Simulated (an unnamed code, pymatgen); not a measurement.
# Powder patterns of Cd3Cu with pymatgen

Aim: the powder lines of Cd3Cu, from the structure by a short script. A made-up structure: cell and coordinates come from a PBE relaxation of a made-up starting structure.

Library: pymatgen 2026.9.24; kinematic powder X-ray diffraction, neutral independent atoms without anomalous dispersion, Lorentz-polarisation factor of an unpolarised beam without monochromator.

## Run 1: Ag Kα (mean) X-rays, λ = 0.560885 Å

sample.cif:

```cif
data_sample
_cell_length_a 6.73506
_cell_length_b 6.73506
_cell_length_c 6.73506
_cell_angle_alpha 90.0000
_cell_angle_beta 90.0000
_cell_angle_gamma 90.0000
_space_group_name_H-M_alt 'P 1'
_space_group_IT_number 1
loop_
_space_group_symop_operation_xyz
  'x,y,z'
loop_
_atom_site_label
_atom_site_type_symbol
_atom_site_fract_x
_atom_site_fract_y
_atom_site_fract_z
_atom_site_occupancy
  Cd1 Cd 0.500000 0.000000 0.000000 1
  Cd2 Cd 0.250000 0.250000 0.750000 1
  Cd3 Cd 0.250000 0.750000 0.750000 1
  Cd4 Cd 0.500000 0.500000 0.500000 1
  Cd5 Cd 0.250000 0.750000 0.250000 1
  Cd6 Cd 0.250000 0.250000 0.250000 1
  Cd7 Cd 0.000000 0.000000 0.500000 1
  Cd8 Cd 0.750000 0.250000 0.250000 1
  Cd9 Cd 0.750000 0.750000 0.250000 1
  Cd10 Cd 0.000000 0.500000 0.000000 1
  Cd11 Cd 0.750000 0.750000 0.750000 1
  Cd12 Cd 0.750000 0.250000 0.750000 1
  Cu1 Cu 0.000000 0.000000 0.000000 1
  Cu2 Cu 0.000000 0.500000 0.500000 1
  Cu3 Cu 0.500000 0.000000 0.500000 1
  Cu4 Cu 0.500000 0.500000 0.000000 1
```

run.py:

```python
from pymatgen.analysis.diffraction.xrd import XRDCalculator
from pymatgen.core import Structure

s = Structure.from_file("sample.cif")
print(s.composition.formula, "|", len(s), "sites | density %.3f g/cm^3" % s.density)
calc = XRDCalculator(wavelength="AgKa", debye_waller_factors={"Cd": 0.38, "Cu": 0.33})
pat = calc.get_pattern(s, two_theta_range=(2, 35))
rows = sorted(zip(pat.y, pat.x, pat.d_hkls, pat.hkls), key=lambda r: -r[0])[:25]
print("the strongest lines\n     I   2theta       d  hkl")
for i, tt, d, hkls in rows:
    print("%6.1f %8.3f %7.4f  " % (i, tt, d) + " ".join("(" + " ".join(map(str, h["hkl"])) + ")x%d" % h["multiplicity"] for h in hkls))
```

```console
$ python run.py
```

```text
Cd12 Cu4 | 16 sites | density 8.713 g/cm^3
the strongest lines
     I   2theta       d  hkl
 100.0   13.527  2.3812  (2 2 0)x12
  36.4   23.541  1.3748  (4 2 2)x24
  17.9   19.175  1.6838  (4 0 0)x6
  14.4   30.538  1.0649  (6 2 0)x24
  10.9   27.248  1.1906  (4 4 0)x12
   3.4   33.535  0.9721  (4 4 4)x8
   2.8    8.272  3.8885  (1 1 1)x8
   1.5   15.876  2.0307  (3 1 1)x24
   1.5    9.554  3.3675  (2 0 0)x6
   0.7   20.914  1.5451  (3 3 1)x24
   0.6   21.464  1.5060  (4 2 0)x24
   0.5   24.991  1.2962  (5 1 1)x24 (3 3 3)x8
   0.5   28.522  1.1384  (5 3 1)x48
   0.5   16.587  1.9442  (2 2 2)x8
   0.3   28.936  1.1225  (4 4 2)x24 (6 0 0)x6
   0.3   34.599  0.9431  (5 5 1)x24 (7 1 1)x24
   0.2   31.691  1.0271  (5 3 3)x24
   0.2   32.067  1.0153  (6 2 2)x24
   0.1   34.947  0.9340  (6 4 0)x24
```

It took 1.7 s on 4 threads of Intel(R) Xeon(R) Platinum 8259CL CPU @ 2.50GHz (Skylake/Cascade Lake) (shared host), peak memory 0.17 GiB.

19 lines are printed; the strongest is 220 at 13.53° (d = 2.381 Å).

**Reading.** The cell of run 1 is cubic, Fm-3m. All indices obey h, k, l all odd or all even, so the lattice is face-centred (F). The space group sets no further condition on zones or rows. Absences alone leave F23, Fm-3, F432, F-43m and Fm-3m; intensities must choose among them.

[Logs are printed without paths, hosts, clocks, repeated set-up lines and the standing remarks that a program may print on its own settings, such as how far it seeks lower states.]

[A formula made up here can match a known compound.]
